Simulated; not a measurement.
## 2H-CrSeTe bilayer, like faces together: dipole of the cell against applied field, fitted and tested on a withheld row

System: 2H-CrSeTe bilayer, like faces together, 2 Te, 2 Cr and 2 Se in the cell. Cell as run: a = 3.467, b = 3.467, c = 27.137 Å, angles 90.0, 90.0, 120.0°, 6 atoms. From the study “2H-CrSeTe bilayer (like faces together) in a perpendicular field”.

Method: plane-wave DFT, PBEsol-D3(BJ), built-in PAW; response to a field along the normal, atoms held. The program's warnings: dispersion switch in reach and xc potential rough in thin density. There is no gap over 0.03 eV, with or without the field. The main runs have no spin polarisation; a magnetic state could lie lower and would change these results. The field series itself is without spin-orbit coupling.

The table, with one value held back:

| applied field (V/Å) | dipole of the cell (e·Å) |
| --- | --- |
| -0.05 | -0.0321 |
| 0 | 0.0019 |
| 0.05 | ? |
| 0.1 | 0.0699 |
| 0.2 | 0.1378 |
| 0.3 | 0.2058 |

Q: Fit the rows given and predict the dipole of the cell at applied field = 0.05 V/Å.

**Law.** In a weak field the induced dipole is proportional to the field, so the points should lie on a straight line whose intercept is the permanent dipole. In symbols, p = c0 + c1 F, with dipole of the cell in e·Å.

**Fit.** Least squares on 5 rows: the means are 0.11 for F and 0.07666 for the value; the sums about the means are Sxx = 0.082 and Sxy = 0.055732. So c1 = Sxy/Sxx = 0.679659 and c0 = 0.07666 − c1 × 0.11 = 0.0018976.

| applied field (V/Å) | computed | fit | computed − fit |
| --- | --- | --- | --- |
| -0.05 | -0.0321 | -0.03209 | -0.00001 |
| 0 | 0.0019 | 0.00190 | 0.00000 |
| 0.1 | 0.0699 | 0.06986 | 0.00004 |
| 0.2 | 0.1378 | 0.13783 | -0.00003 |
| 0.3 | 0.2058 | 0.20580 | 0.00000 |

The slope, 0.68 e Å²/V, is the response of the cell; times 14.40 eV Å it is a polarisability volume α of 9.79 Å³. Over the cell's area of 10.41 Å², 4πα/A = 11.8 Å, which in a slab model is d (1 − 1/ε).

**Prediction.** At applied field = 0.05 V/Å the law predicts 0.03588 e·Å. The computed value is 0.0359 e·Å, within one unit of its last digit of the prediction. The row lies between fitted rows, so this is an interpolation. The miss is of the size of the rounding of the printed values.

Wall times in the study that this comes from, which may hold more runs than are used here (PBEsol-D3(BJ), CrTeSe, 6 atoms, k-mesh 18×18×1, cutoff 420 eV), all on 4 threads of Intel Xeon Platinum 8488C (Sapphire Rapids), shared host:

| run | runs | wall time |
| --- | --- | --- |
| SCF, bands and DOS | 2 | 32 to 37 s each |
| SCF and bands | 4 | 17 to 19 s each |

[Hosts, paths, dates, database ids (printed as entryN), source tags and the programs' standing remarks are cut or masked in the printed files.]

[Maps of the electrostatic potential energy from the program leave out the sawtooth potential of an applied field or a dipole correction, so their vacuum need not be flat; planar profiles and work functions include it.]
